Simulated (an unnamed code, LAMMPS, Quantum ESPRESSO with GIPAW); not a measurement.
# NMR parameters of a model of fluorophosphate glass, P4AlNa3Li3F9O10

Wanted: shifts and quadrupolar couplings for each kind of site, and the spectra that follow. The system is a fluorophosphate glass of 30 atoms, P4AlNa3Li3F9O10.

## (1) Melt and quench

A glass has no crystal structure to start from, so one is made by melting and cooling.

2 P2O5, 1 AlF3, 3 LiF and 3 NaF are placed at random in a cube, melted at 3000 K and cooled at 10 K/ps under a pair potential with partial charges, then annealed from 600 K and put through a short minimisation. The parameters are a working set for making starting structures, not a validated force field for this composition.

The input, glass.data:

```
glass

30 atoms
6 atom types

0 7.1984 xlo xhi
0 7.1984 ylo yhi
0 7.1984 zlo zhi

Masses

1 30.974 # P
2 26.982 # Al
3 6.940 # Li
4 22.990 # Na
5 18.998 # F
6 15.999 # O

Atoms # charge

1 1 3.0000 1.2028 5.7453 4.2433
2 1 3.0000 3.6507 4.8232 2.9351
3 1 3.0000 4.4465 2.7015 2.2775
4 1 3.0000 5.4525 5.1610 1.4415
5 2 1.8000 3.6297 0.1938 0.7891
6 3 0.6000 6.3925 2.6755 4.2128
7 3 0.6000 4.3125 1.3912 4.5504
8 3 0.6000 1.2684 1.5587 3.8172
9 4 0.6000 6.0804 4.4514 6.1523
10 4 0.6000 0.6833 4.2368 3.1543
11 4 0.6000 6.1299 0.2631 6.3704
12 5 -0.6000 6.9173 2.1048 2.6252
13 5 -0.6000 1.5134 4.7745 0.6126
14 5 -0.6000 6.7790 6.8526 4.6256
15 5 -0.6000 4.7139 3.3929 6.5401
16 5 -0.6000 1.8536 7.0966 0.1942
17 5 -0.6000 3.1857 6.5800 5.9817
18 5 -0.6000 3.3827 7.0179 3.3078
19 5 -0.6000 3.3610 2.1522 6.2127
20 5 -0.6000 0.3057 1.2207 5.5158
21 6 -1.2000 2.9124 3.5159 0.4850
22 6 -1.2000 3.9806 3.6769 4.2162
23 6 -1.2000 5.8506 0.4815 2.6623
24 6 -1.2000 6.4184 6.9049 1.0861
[... 3 lines left out ...]
28 6 -1.2000 1.6249 6.3772 2.1898
29 6 -1.2000 0.8519 6.1745 6.0286
30 6 -1.2000 5.9004 2.1033 6.6780
```

The input, in.glass:

```
units metal
atom_style charge
boundary p p p
read_data glass.data
pair_style hybrid/overlay coul/dsf 0.25 8.0 pedone 5.5
pair_coeff * * coul/dsf
pair_coeff 1 1 pedone 0 1 1 20 # P-P
pair_coeff 1 2 pedone 0 1 1 20 # P-Al
pair_coeff 1 3 pedone 0 1 1 20 # P-Li
pair_coeff 1 4 pedone 0 1 1 20 # P-Na
pair_coeff 1 5 pedone 0.665061 2.585833 1.72079 1 # P-F
pair_coeff 1 6 pedone 0.831326 2.585833 1.80079 1 # P-O
pair_coeff 2 2 pedone 0 1 1 20 # Al-Al
pair_coeff 2 3 pedone 0 1 1 20 # Al-Li
pair_coeff 2 4 pedone 0 1 1 20 # Al-Na
pair_coeff 2 5 pedone 0.289265 1.900442 2.084818 0.9 # Al-F
pair_coeff 2 6 pedone 0.361581 1.900442 2.164818 0.9 # Al-O
pair_coeff 3 3 pedone 0 1 1 20 # Li-Li
pair_coeff 3 4 pedone 0 1 1 20 # Li-Na
pair_coeff 3 5 pedone 0.0008912 3.429506 2.60136 1 # Li-F
pair_coeff 3 6 pedone 0.001114 3.429506 2.68136 1 # Li-O
pair_coeff 4 4 pedone 0 1 1 20 # Na-Na
pair_coeff 4 5 pedone 0.0186904 1.763867 2.926315 5 # Na-F
pair_coeff 4 6 pedone 0.023363 1.763867 3.006315 5 # Na-O
pair_coeff 5 5 pedone 0.042395 1.379316 3.404836 22 # F-F
pair_coeff 5 6 pedone 0.042395 1.379316 3.51014 22 # F-O
pair_coeff 6 6 pedone 0.042395 1.379316 3.618701 22 # O-O
neigh_modify every 1 delay 0 check yes one 4000
minimize 1e-6 1e-6 300 3000
reset_timestep 0
timestep 0.001
velocity all create 3000 6440 mom yes rot yes
thermo_style custom step temp pe press vol density
thermo 5000
fix 1 all nvt temp 3000 3000 0.1
run 20000
unfix 1
timestep 0.002
thermo 11250
dump 1 all custom 27000 quench.dump id type xs ys zs
dump_modify 1 sort id
fix 2 all nvt temp 3000 300 0.1
run 135000
unfix 2
undump 1
thermo 2500
fix 3 all npt temp 600 300 0.1 iso 1.0 1.0 1.0
run 15000
unfix 3
fix 4 all box/relax iso 0.0
minimize 1e-10 1e-8 2000 20000
write_dump all custom final.dump id type xs ys zs modify sort id
```

Started as:

```
> lmp -in in.glass -log none -nocite
```

Numbers of over 12 decimals in the logs are rounded to 6 here.

The program printed:

```text
LAMMPS
  orthogonal box = (0 0 0) to (7.1984 7.1984 7.1984)
  30 atoms
   Step          Temp          E_pair         E_mol          TotEng         Press
         0   0             -142.19508      0             -142.19508      251482.48
        98   0             -364.6767       0             -364.6767       33551.142
Minimization stats:
  Stopping criterion = linesearch alpha is zero
  Energy initial, next-to-last, final =
     -142.195083686871   -364.67669925578   -364.67669925578
   Step          Temp          PotEng         Press          Volume        Density
         0   3000          -364.6767       65754.047      372.99922      2.5448591
      5000   3751.3621     -354.84912      134821.22      372.99922      2.5448591
     10000   3402.9912     -360.01738     -17714.434      372.99922      2.5448591
     15000   2431.5707     -355.52723      18773.756      372.99922      2.5448591
     20000   3391.3025     -355.85577      88181.592      372.99922      2.5448591
   Step          Temp          PotEng         Press          Volume        Density
     20000   3391.3025     -355.85577      88181.592      372.99922      2.5448591
     22500   2269.9798     -358.98654      39815.06       372.99922      2.5448591
     33750   2328.5011     -357.2191       50918.453      372.99922      2.5448591
     45000   1931.8049     -358.66575      37082.717      372.99922      2.5448591
     56250   2906.7043     -359.8546       72310.483      372.99922      2.5448591
     67500   1553.3059     -359.94203      52655.223      372.99922      2.5448591
     78750   1606.6503     -362.39915      60902.194      372.99922      2.5448591
     90000   1511.2893     -363.2189       52451.744      372.99922      2.5448591
    101250   1424.6091     -363.88976      53880.17       372.99922      2.5448591
    112500   903.38163     -365.45107     -2012.8144      372.99922      2.5448591
    123750   760.54155     -364.86002      25718.41       372.99922      2.5448591
    135000   780.1268      -366.29877     -6679.4495      372.99922      2.5448591
    146250   624.03053     -366.79313      13437.869      372.99922      2.5448591
    155000   222.94596     -367.74169     -28997.388      372.99922      2.5448591
   Step          Temp          PotEng         Press          Volume        Density
    155000   222.94596     -367.74169     -28997.388      372.99922      2.5448591
    157500   484.00961     -367.24636      7024.8482      372.99455      2.544891
    160000   391.59689     -366.85126      30847.008      365.51673      2.5969549
    162500   408.82512     -367.70633      13334.393      367.7862       2.5809301
    165000   470.37585     -367.8999      -14189.778      367.53928      2.582664
    167500   381.22615     -367.82044      28613.654      364.28449      2.6057395
    170000   242.2943      -368.14883     -13850.678      373.71245      2.5400023
WARNING: Energy due to 1 extra global DOFs will be included in minimizer energies
   Step          Temp          PotEng         Press          Volume        Density
    170000   242.2943      -368.14883     -13850.678      373.71245      2.5400023
    170263   242.2943      -369.11956      2772.4364      364.6631       2.6030341
Minimization stats:
  Stopping criterion = linesearch alpha is zero
  Energy initial, next-to-last, final =
     -368.148830346063  -369.119557128143  -369.119557128143
```

## (2) Relaxing the model

Shieldings move by ppm for hundredths of an ångström, so the atoms must first be relaxed by DFT. Cell and atoms are free.

This step: DFT, PBE, plane waves, PAW, scalar-relativistic, relaxation; PAW set soft_1 (unnamed code).

The input, input.yaml:

```yaml
crystal:
  lattice:
    - [7.1443700156, 0.0, 0.0]
    - [0.0, 7.1443700156, 0.0]
    - [0.0, 0.0, 7.1443700156]
  atoms:
    - { symbol: P, position: [0.410163, 0.856677, 0.287704] }
    - { symbol: P, position: [0.388107, 0.276816, 0.373561] }
    - { symbol: P, position: [0.129545, 0.599722, 0.49927] }
    - { symbol: P, position: [0.742124, 0.779528, 0.560652] }
    - { symbol: Al, position: [0.720888, 0.213498, 0.669621] }
    - { symbol: Na, position: [0.771521, 0.861407, 0.01567] }
    - { symbol: Na, position: [0.348691, 0.872215, 0.815837] }
    - { symbol: Na, position: [0.451417, 0.487711, 0.891791] }
    - { symbol: Li, position: [0.130398, 0.147766, 0.874618] }
    - { symbol: Li, position: [0.885586, 0.317217, 0.130701] }
    - { symbol: Li, position: [0.082231, 0.595167, 0.962133] }
    - { symbol: F, position: [0.083526, 0.906095, 0.987477] }
    - { symbol: F, position: [0.500938, 0.377034, 0.219466] }
    - { symbol: F, position: [0.498136, 0.143937, 0.871949] }
    - { symbol: F, position: [0.831496, 0.283167, 0.869929] }
    - { symbol: F, position: [0.810997, 0.081522, 0.233914] }
    - { symbol: F, position: [0.189739, 0.087895, 0.624075] }
    - { symbol: F, position: [0.887653, 0.338206, 0.525984] }
    - { symbol: F, position: [0.869756, 0.586069, 0.132774] }
    - { symbol: F, position: [0.170721, 0.346422, 0.044395] }
    - { symbol: O, position: [0.930567, 0.691454, 0.496653] }
    - { symbol: O, position: [0.183186, 0.599302, 0.702102] }
    - { symbol: O, position: [0.251994, 0.747458, 0.389347] }
    - { symbol: O, position: [0.769913, 0.973939, 0.641644] }
    - { symbol: O, position: [0.229074, 0.418713, 0.414908] }
    - { symbol: O, position: [0.374822, 0.071304, 0.30611] }
    - { symbol: O, position: [0.653118, 0.656226, 0.704686] }
    - { symbol: O, position: [0.586645, 0.808859, 0.40873] }
    - { symbol: O, position: [0.441812, 0.784241, 0.09687] }
    - { symbol: O, position: [0.526761, 0.27721, 0.532244] }
  symmetry: { detect: false }
kpoints:
  mp_grid: { grid: [2, 2, 2] }
scf:
  occupations: { method: fermi_dirac, width: 0.05 }
hamiltonian:
  xc: pbe
  pseudopotentials: { kind: paw, paw: { folder: soft_1 } }
output:
  forces: true
  stress: true
relax:
  f_tol: 0.04
  max_steps: 100
  escape_saddle: false
  cell: { stress_tol: 0.4, fix: [] }
```

Started as:

```
> dft run input.yaml --threads 4 --pin off --max-ram 14336MiB --backend cpu --events-out ev --progress --plain --runs-dir out
```

The program printed:

```text
Engine: dft, aarch64-unknown-linux-gnu
Pseudopotentials: kind: paw
Pseudopotential: P, paw, valence charge 5, recommended cutoff 420 eV (normal), soft_1/P.paw
Pseudopotential: Al, paw, valence charge 3, recommended cutoff 420 eV (normal), soft_1/Al.paw
Pseudopotential: Na, paw, valence charge 9, recommended cutoff 420 eV (normal), soft_1/Na.paw
Pseudopotential: Li, paw, valence charge 3, recommended cutoff 420 eV (normal), soft_1/Li.paw
Pseudopotential: F, paw, valence charge 7, recommended cutoff 420 eV (normal), soft_1/F.paw
Pseudopotential: O, paw, valence charge 6, recommended cutoff 420 eV (normal), soft_1/O.paw
Functional definition: PBE
  parameter kappa = 0.804
  parameter beta = 0.066725
  exchange = pbe_x(kappa = kappa, mu = beta*pi^2/3)
  correlation = pbe_c(beta = beta)
Crystal: 30 atoms, lattice volume = 364.663 Å³
Basis set: ecut = 420 eV, 7123 PW (Γ), exchange–correlation on 96×96×96 points (8 copies of the dense FFT grid, shifted against one another)
Bands: 121, of which v1, the nominal top of the filled ones, is band 91 counted from 1 (90 counted from 0)
Symmetry: 1 space group operations
k-points: 8
Non-local potential: P, projectors of the file, l = 0: 2, l = 1: 2, l = 2: 1
Non-local potential: Al, projectors of the file, l = 0: 2, l = 1: 2, l = 2: 1
Non-local potential: Na, projectors of the file, l = 0: 3, l = 1: 2, l = 2: 1
Non-local potential: Li, projectors of the file, l = 0: 3, l = 1: 2, l = 2: 1
Non-local potential: F, projectors of the file, l = 0: 2, l = 1: 2, l = 2: 1
Non-local potential: O, projectors of the file, l = 0: 2, l = 1: 2, l = 2: 1
PAW form: soft (Blöchl's): semilocal exchange-correlation on the pseudo side does not see the compensation charge
PAW one-centre angular grid: P, 110 points (default); XC on 64 Gauss nodes
PAW one-centre angular grid: Al, 110 points (default); XC on 64 Gauss nodes
PAW one-centre angular grid: Na, 110 points (default); XC on 64 Gauss nodes
PAW one-centre angular grid: Li, 110 points (default); XC on 96 Gauss nodes
PAW one-centre angular grid: F, 110 points (default); XC on 64 Gauss nodes
PAW one-centre angular grid: O, 110 points (default); XC on 64 Gauss nodes
Initial density: superposition of atomic densities (chi_scale 0.1, normalization cell, long waves kept (reshape's long-wave potential 0.86 eV rms))
Initial wavefunctions: pseudopotential atomic-orbital guess
Functional: x = pbe(κ = 0.804, μ = 0.219515), c = pbe(β = 0.066725)
SCF iter   1: F=—  HF=-21629.191205 eV  |F-HF|=—  |Δ(HF+E_count)|=         —  Δρ=1.41e-1  dr2=8.07e1  ethr=3.10e-3  ⟨swp⟩=6.5  Hψ=4630  notcnv=0  defer=110
preconditioner: auto → LDOS  [insulator: Δε(μ)=0.159 eV  Ē_g=14.305 eV  σ=0.050 eV  W_gap=0.54  n_scr=80 (ndim 8)  ℏωp=22.3 eV  f_vac=0.020  D(μ)=3.15/eV (n_scr^D=18)  ε∞_Penn≈3.4  β→1.0]
SCF iter   2: F=—  HF=-21627.281115 eV  |F-HF|=—  |Δ(HF+E_count)|=    1.91e0  Δρ=1.93e-1  dr2=1.31e2  ethr=3.10e-3  ⟨swp⟩=6.5  Hψ=2969  notcnv=0  defer=195
SCF iter   3: F=—  HF=-21602.314665 eV  |F-HF|=—  |Δ(HF+E_count)|=    2.50e1  Δρ=3.24e-2  dr2=3.93e0  ethr=3.10e-3  ⟨swp⟩=5.5  Hψ=2476  notcnv=0  defer=182
SCF iter   4: F=—  HF=-21603.070844 eV  |F-HF|=—  |Δ(HF+E_count)|=   7.56e-1  Δρ=5.02e-2  dr2=6.97e0  ethr=2.16e-3  ⟨swp⟩=4.1  Hψ=2173  notcnv=0  defer=192
SCF iter   5: F=—  HF=-21601.335526 eV  |F-HF|=—  |Δ(HF+E_count)|=    1.74e0  Δρ=5.82e-3  dr2=6.97e-2  ethr=2.16e-3  ⟨swp⟩=3.0  Hψ=1790  notcnv=0  defer=190
SCF iter   6: F=—  HF=-21601.362956 eV  |F-HF|=—  |Δ(HF+E_count)|=   2.74e-2  Δρ=3.95e-3  dr2=5.00e-2  ethr=3.83e-5  ⟨swp⟩=3.1  Hψ=2126  notcnv=0  defer=190
SCF iter   7: F=—  HF=-21601.351262 eV  |F-HF|=—  |Δ(HF+E_count)|=   1.17e-2  Δρ=9.07e-4  dr2=2.01e-3  ethr=2.75e-5  ⟨swp⟩=2.0  Hψ=1403  notcnv=0  defer=190
[...]
SCF converged after 5 iterations
Free energy (F): -21608.769739 eV
Harris-Foulkes:  -21608.769739 eV  (|F-HF|=6.58e-9)
Internal energy: -21608.769739 eV  (E = F + TS)
E sigma→0 (E₀):  -21608.769739 eV
Fermi energy:    3.211414 eV
--- Per-component energies (eV) ---
  E_band       = -1908.551567
  E_kinetic    = 4217.663769
  E_local      = -17761.960789  (includes V_loc(G=0)·N_el)
  E_nonlocal   = 2208.373976
  E_hartree    = 6588.630272
  E_xc         = -1891.277350
  E_vxc        = -2272.516904  (∫ρ·V_xc dr)
  E_paw        = -7129.570675  (= ΣΔE_a)
  E_vpaw       = -1477.385983  (= ΣTr[D̂ρ^β])
  E_aug_tail   = 0.014998  (compensation charges beyond the density's cutoff)
  E_ewald      = -7840.643941
  E_smearing   = -0.000000  (= −TS)
  E_closure    = 0.000000  (closes the sum)
  Σ components = -21608.769739   (vs F -21608.769739, Δ=0.00e0)
--- Forces (eV/Å), atoms counted from 1 ---
  atom   1  P     -0.01851996    -0.00435921     0.01591776
  atom   2  P     -0.00276670     0.00976961     0.01946760
  atom   3  P      0.00127741     0.00784740     0.02406108
  atom   4  P      0.01228565    -0.00461388     0.00035905
  atom   5  Al    -0.00784711     0.00189697     0.00510661
  atom   6  Na     0.00332383     0.00849401     0.00369181
  atom   7  Na    -0.00332013     0.00332752     0.00559438
  atom   8  Na    -0.00588572    -0.00150076    -0.00952221
  atom   9  Li     0.01163945     0.00148168     0.00177676
  atom  10  Li     0.01236359    -0.00444457     0.00382895
  atom  11  Li     0.02697645    -0.00195367    -0.01107556
  atom  12  F      0.00018390    -0.01253882    -0.01261882
  atom  13  F      0.01352220     0.00436266    -0.02374357
  atom  14  F      0.01065378     0.00040565    -0.00192526
[...]
atom  26  O      0.00624093     0.00682386    -0.00185145
  atom  27  O     -0.00318327     0.00232053     0.00046191
  atom  28  O      0.00375662    -0.00900746    -0.00049400
  atom  29  O      0.00148472    -0.00307073    -0.01615789
  atom  30  O     -0.00282440    -0.00381618    -0.01606551
  max |Σ_I F_I| component: 1.27e-4 eV/Å
--- Stress (GPa, compression-positive) ---
       -0.030845       0.082738       0.091231
        0.082752       0.255481       0.047169
        0.091215       0.047185       0.119696
  P = ⅓ Tr σ = 0.1148 GPa (1.148 kbar)
--- Relaxed structure (94 steps of the walk, 86 accepted, 2 SCFs on fresh bases) ---
  F+E_penalty+E_count = -21608.76973890 eV   max|allowed force component| = 2.698e-2 eV/Å   (the final SCF, on the basis selected at the relaxed cell)
  cell:  # Å, volume = 420.8236 Å³
    - [6.902977, 0.076780, 0.258329]
    - [0.076780, 8.035332, 0.100370]
    - [0.258329, 0.100370, 7.598478]
  atoms:
    - { symbol: P, position: [0.466678, 0.888469, 0.404234] }
    - { symbol: P, position: [0.347263, 0.411560, 0.429286] }
    - { symbol: P, position: [0.173949, 0.693233, 0.645273] }
    - { symbol: P, position: [0.767280, 0.801638, 0.631032] }
    - { symbol: Al, position: [0.686439, 0.189502, 0.566485] }
    - { symbol: Na, position: [0.753239, 0.737207, 0.084463] }
    - { symbol: Na, position: [0.401305, 1.044389, 0.998636] }
    - { symbol: Na, position: [0.562456, 0.448594, 0.845362] }
    - { symbol: Li, position: [-0.072442, 0.070233, 0.854787] }
    - { symbol: Li, position: [0.863172, 0.223358, 0.138454] }
    - { symbol: Li, position: [0.017003, 0.392514, 0.872319] }
    - { symbol: F, position: [0.099959, 0.819358, 0.812821] }
    - { symbol: F, position: [0.364477, 0.373574, 0.228059] }
    - { symbol: F, position: [0.514066, 0.178180, 0.757197] }
    - { symbol: F, position: [0.843638, 0.298221, 0.705793] }
    - { symbol: F, position: [0.755306, 0.025892, 0.043384] }
    - { symbol: F, position: [0.203475, 0.277682, 0.500192] }
    - { symbol: F, position: [0.844106, 0.216139, 0.377086] }
    - { symbol: F, position: [0.811555, 0.451544, 0.036846] }
    - { symbol: F, position: [0.100310, 0.191767, -0.026069] }
    - { symbol: O, position: [0.963095, 0.700792, 0.566279] }
    - { symbol: O, position: [0.230205, 0.548429, 0.761996] }
    - { symbol: O, position: [0.307603, 0.843711, 0.567727] }
    - { symbol: O, position: [0.813509, 0.984978, 0.638395] }
    - { symbol: O, position: [0.245903, 0.581194, 0.437213] }
    - { symbol: O, position: [0.512945, 0.067226, 0.433091] }
    - { symbol: O, position: [0.665829, 0.720941, 0.789362] }
    - { symbol: O, position: [0.653538, 0.772876, 0.454788] }
    - { symbol: O, position: [0.414584, 0.839791, 0.226841] }
    - { symbol: O, position: [0.541078, 0.393783, 0.503485] }
```

Elapsed: 9.5 min, on 4 threads of Arm Neoverse V1, shared host; peak memory 1.4 GiB.

(Continued in part 2 of 3.)

[Banner, clock, file and message-heading lines were taken out of the pw.x and gipaw.x logs.]

[Logs are printed without paths, hosts, clocks, repeated set-up lines and the standing remarks that a program may print on its own settings, such as how far it seeks lower states.]

[Hosts, paths, dates, database ids (printed as entryN), source tags and the programs' standing remarks are cut or masked in the printed files.]

[Where a shifted k mesh is named, it is that of the shielding runs; field gradients and relaxations by the unnamed code can have run on the unshifted mesh.]

[This study's Quantum ESPRESSO runs used a patched development version (8.0dev).]
